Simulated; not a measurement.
Consider CrI2 (1T sheet).

The cell holds 3 atoms: 1 Cr and 2 I. Its edges and angles: a = 3.847 Å, b = 3.847 Å, c = 30.583 Å, α = 90.0°, β = 90.0°, γ = 120.0°. Vacuum lies along c.

```
Cr I
1.0
     0.00000    2.72006    2.72006
     2.72006   -2.72006    0.00000
    17.65698   17.65698  -17.65698
Cr I
1 2
Direct
  0.00000 0.00000 0.31703
  0.33333 0.66667 0.36818
  0.66667 0.33333 0.26588
```

The structure was relaxed with PBE. The structure was generated from a model, not taken from a measurement. The runs that relaxed it are not among those shown. The program's search for lower electronic states was switched off, so nothing shows that the state found is the lowest. Spin-orbit coupling is left out unless a run names it. PAW set soft_2, made with PBE.

A constrained-RPA run (non-magnetic PBE; Cr d, bands v2 to c3, 6×6×1 mesh, medium accuracy) builds 5 functions on bands 2.3 eV wide, with 4.0 electrons in the window. The bare on-site interaction is 15.5 eV and the bare J 0.50 eV.

Estimate U, U′ and J.

On the Cr d shell, U = 3.75 eV (24 % of the bare value), U′ = 2.96 eV, J = 0.38 eV.

The parent state is non-magnetic and the interaction static (zero frequency); U depends on the window and the orbitals, so it belongs to this model alone.

Measured cost: 9 min on 4 threads of Arm Neoverse V1, shared host (SCF and constrained RPA, PBE, CrI2, 3 atoms, k-mesh 6×6×1, cutoff 420 eV, screening k-mesh 6×6×1).

[Paths, hosts, dates, memory and timing lines, banners, echoed tables and standing remarks are left out of the program output.]

[Logs are printed without paths, hosts, clocks, repeated set-up lines and the standing remarks that a program may print on its own settings, such as how far it seeks lower states.]

[Runs of the session that timed out or met a known fault of the program may be left out.]

[Hosts, paths, dates, database ids (printed as entryN), source tags and the programs' standing remarks are cut or masked in the printed files.]
